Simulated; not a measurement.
```json
{"subject": "Honeycomb BAs bilayer (AA') in a perpendicular field", "lattice_ang": [[3.3719, 0.0, -0.0], [-1.6859, 2.9201, 0.0], [0.0, 0.0, 22.0374]], "atoms": [["As", 0.6667, 0.3333, 0.4086], ["B", 0.3333, 0.6667, 0.4084], ["As", 0.3333, 0.6667, 0.5914], ["B", 0.6667, 0.3333, 0.5916]], "method": "plane-wave DFT, PBE-D3(BJ), built-in PAW (and 1 further level or step)", "program": "unnamed code", "settings_of_one_run": "cutoff 420 eV, 18×18×1 k-mesh, smearing width 0.02585 eV, 2 layers, stack honeycomb BAs bilayer (AA'), PAW set soft 2", "cost": "6 runs, 3.3 min in all on 2 threads of Arm Neoverse N1, shared host (the runs of this entry)", "notes": "The program’s warnings: xc potential rough in thin density. Semilocal functionals give gaps that are too small, and excitons are not included. Spin-orbit coupling is left out.", "results": {"gap_without_field": "0.722 eV", "ionisation_energy_upper_face": "4.92 eV", "electron_affinity_upper_face": "4.20 eV", "equivalent_conductor_thickness_atoms_held": "5.91 Å"}}
```

[Logs are printed without paths, hosts, clocks, repeated set-up lines and the standing remarks that a program may print on its own settings, such as how far it seeks lower states.]

[Hosts, paths, dates, database ids (printed as entryN), source tags and the programs' standing remarks are cut or masked in the printed files.]

[Maps of the electrostatic potential energy from the program leave out the sawtooth potential of an applied field or a dipole correction, so their vacuum need not be flat; planar profiles and work functions include it.]
